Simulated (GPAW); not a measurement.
# Calculated records

**STM contrast on TaSi2As4 monolayer**

The cell holds 7 atoms: 4 As, 2 Si and 1 Ta. Its edges and angles: a = 3.687 Å, b = 3.687 Å, c = 24.018 Å, α = 90.0°, β = 90.0°, γ = 120.0°. Vacuum lies along c.

```xyz
7
Lattice="3.6873 0.0000 0.0000 -1.8436 3.1933 0.0000 0.0000 0.0000 24.0183" Properties=species:S:1:pos:R:3
As    0.0000    0.0000    7.0000
Si    0.0000    2.1288    8.0981
As    0.0000    2.1288   10.4802
Ta    0.0000    0.0000   12.0092
As    0.0000    2.1288   13.5381
Si    0.0000    2.1288   15.9202
As    0.0000    0.0000   17.0183
```

```
method                              : GPAW, PAW setups; slab in vacuum (and 1 further level or step)
program                             : GPAW 26.7.0
settings of one run                 : mode pw, cutoff 400 eV, PBE, k mesh (9, 9), fermi-dirac smearing, smearing width 0.05 eV, nbands 200, dipole on, probe 4.8 Å, height 3 Å, vac 7 Å, STM (-1, 1) V, collinear spin, starting moments 0 0 0 1 0 0 0 μB
cost                                : 3 runs, 43 min in all on 1 thread of Intel Xeon Platinum 8488C (Sapphire Rapids), shared host (the runs of this entry)
notes                               : One magnetic start was tried; another order may lie lower. The layer’s cell and atoms come from the relaxation; spin-orbit coupling and temperature are left out.
work function, upper and lower face : 4.900 and 4.915 eV
dipole along the normal             : 8.6e-4 e Å
corrugation at -1 V                 : 0.708 Å
corrugation at 1 V                  : 0.283 Å
```

The corrugation at constant current is largest at -1 V, where the tip height varies by 0.71 Å over the cell. Negative sample bias images filled states, positive bias empty ones. The images are of Tersoff-Hamann type: an s-wave tip, no tip-sample forces, heights closer than in a microscope.

[Logs are printed without paths, hosts, clocks, repeated set-up lines and the standing remarks that a program may print on its own settings, such as how far it seeks lower states.]

[Hosts, paths, dates, database ids (printed as entryN), source tags and the programs' standing remarks are cut or masked in the printed files.]
